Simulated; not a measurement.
Entries from a set of simulations; values are calculated unless marked as measured.

**Y in Au(111), 2x2: scattering by a point defect**

The cell holds 44 atoms: 43 Au and 1 Y. Its edges and angles: a = 5.768 Å, b = 5.768 Å, c = 25.954 Å, α = 86.8°, β = 93.2°, γ = 120.0°. It derives from Au. Regions: lead, 24 atoms (24 Au); scattering region, 20 atoms (19 Au and 1 Y). The structure is stacked along c, and the current runs across the ab planes.

```yaml
method: plane-wave DFT, PBE, PAW files; ballistic transport by layer matching (Landauer), zero bias; PAW set soft_1 (and 1 further level or step)
program: unnamed code
settings_of_one_run: cutoff 420 eV, 5×5×1 k-mesh, Fermi-Dirac occupations, smearing width 0.1 eV, face Au(111), defect Y, site substitutional, lateral cell 2x2, PAW set soft 1
cost: 2 runs, 11 min in all on 4 threads of Arm Neoverse V1, shared host (the runs of this entry)
notes: Spin-orbit coupling is left out, which matters for Au.
share_of_channels_that_pass_rigid: 0.686
area_resistance_rigid: 0.535 fΩ m²
resistivity_per_at_from_the_area_resistance_times_3_over_4_rigid: 6.81 µΩ cm
```

The plane of defects adds 0.53 fΩ m². Scaled to one atomic per cent that is 9.1 µΩ cm as it stands and 6.8 with the factor 3/4 for isotropic scattering on a spherical Fermi surface; with the reflection in place of the resistance taken as linear in the density it would be 4.7. These are rough estimates of the dilute value, not bounds. One Y in each 2x2 cell reflects 31 % of the lead's channels.

[Logs are printed without paths, hosts, clocks, repeated set-up lines and the standing remarks that a program may print on its own settings, such as how far it seeks lower states.]

[Hosts, paths, dates, database ids (printed as entryN), source tags and the programs' standing remarks are cut or masked in the printed files.]
